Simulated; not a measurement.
# Calculated records

**Simulated STM of W(110)-(2x1)-Si, longbridge site**

The cell holds 9 atoms: 8 W and 1 Si. Cell: a = 5.473 Å, b = 2.737 Å, c = 25.996 Å, α = 90.0°, β = 90.0°, γ = 70.5°. Vacuum lies along c.

```
W Si
1.0
     5.47328    0.00000    0.00000
     0.91221    2.58013    0.00000
     0.00000    0.00000   25.99567
W Si
8 1
Direct
  0.00000 0.00000 0.32698
  0.50000 0.00000 0.32698
  0.25000 0.50000 0.41293
  0.75000 0.50000 0.41293
  0.00000 0.00000 0.50068
  0.50000 0.00000 0.49947
  0.25683 0.47997 0.58592
  0.74317 0.52003 0.58592
  0.00000 0.00000 0.65997
```

```
method                                                                : plane-wave DFT, PBE, built-in PAW; Tersoff-Hamann images (and 1 further level or step)
program                                                               : unnamed code
settings of one run                                                   : cutoff 420 eV, 12×24×1 k-mesh, Fermi-Dirac occupations, smearing width 0.05 eV, surface W(110)-(2x1)-Si, longbridge site, biases (-0.2, -0.7, -1.5, 0.2, 0.7, 1.5) V, heights (3, 4.5) Å, PAW set soft 2
cost                                                                  : 4 runs, 5.1 min in all on 4 threads of Arm Neoverse V1, shared host (the runs of this entry)
notes                                                                 : The program’s warnings: published levels not confirmed and xc potential rough in thin density. The in-plane cell was held at the value typed in, not relaxed. Spin-orbit coupling is left out, which matters for the bands of elements this heavy.
work function                                                         : 4.96 eV
filled states, sample bias -0.2 V, setpoint the mean density at 4.5 Å : corrugation 0.67 Å, highest over Si
filled states, sample bias -0.7 V, setpoint the mean density at 3 Å   : corrugation 1.6 Å, highest over Si
filled states, sample bias -0.7 V, setpoint the mean density at 4.5 Å : corrugation 0.61 Å, highest over Si
filled states, sample bias -1.5 V, setpoint the mean density at 3 Å   : corrugation 1.2 Å, highest over Si
filled states, sample bias -1.5 V, setpoint the mean density at 4.5 Å : corrugation 0.53 Å, highest over Si
empty states, sample bias +0.2 V, setpoint the mean density at 4.5 Å  : corrugation 0.61 Å, highest over Si
empty states, sample bias +0.7 V, setpoint the mean density at 4.5 Å  : corrugation 0.67 Å, highest over Si
empty states, sample bias +1.5 V, setpoint the mean density at 3 Å    : corrugation 1.5 Å, highest over Si
empty states, sample bias +1.5 V, setpoint the mean density at 4.5 Å  : corrugation 0.61 Å, highest over Si
```

The bright spots lie over Si in the filled states and over Si in the empty states, with corrugations from 0.53 to 1.6 Å. Between 3 and 5 Å the density falls as exp(−2κz) with κ from 1.15 to 1.32 Å⁻¹, so the current drops by a factor of 9.9 to 14 per ångström.

[Logs are printed without paths, hosts, clocks, repeated set-up lines and the standing remarks that a program may print on its own settings, such as how far it seeks lower states.]

[Hosts, paths, dates, database ids (printed as entryN), source tags and the programs' standing remarks are cut or masked in the printed files.]
